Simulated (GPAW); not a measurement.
Planning a run of GPAW 26.7.0 on MgI2 (2H monolayer). The input:

```python
import json
import numpy as np
from gpaw.mpi import world
from gpaw import GPAW

calc = GPAW('gs.gpw').fixed_density(kpts={'size': (9, 9, 1), 'gamma': True},
    parallel={'domain': 1, 'band': 1},
    txt='nscf.txt')
calc.diagonalize_full_hamiltonian(nbands=335)
calc.write('full.gpw', mode='all')
res = {}
kpts = calc.get_ibz_k_points()
res['kpts'] = kpts
res['eigenvalues'] = [calc.get_eigenvalues(kpt=k) for k in range(len(kpts))]
res['n_electrons'] = calc.get_number_of_electrons()

if world.rank == 0:
    with open('result.json', 'w') as f:
        json.dump(res, f, default=lambda x: x.tolist())
```

```sh
mpirun -n 4 gpaw python run.py
```

The stored states that it reads are on a 9×9×1 mesh. The cell holds 3 atoms: 1 Mg and 2 I. Cell: a = 3.981 Å, b = 3.981 Å, c = 14.600 Å, α = 90.0°, β = 90.0°, γ = 120.0°. Vacuum lies along c.

Question: How long will it take on 4 MPI ranks of Arm Neoverse V1, shared host, and how much memory?

It took 4.1 min; on shared hardware allow 2 min to 8.1 min. Peak host memory was 6.9 GiB.

[Paths, hosts, dates, memory and timing lines, banners, echoed tables and standing remarks are left out of the program output.]

[Logs are printed without paths, hosts, clocks, repeated set-up lines and the standing remarks that a program may print on its own settings, such as how far it seeks lower states.]

[Runs of the session that timed out or met a known fault of the program may be left out.]

[Hosts, paths, dates, database ids (printed as entryN), source tags and the programs' standing remarks are cut or masked in the printed files.]
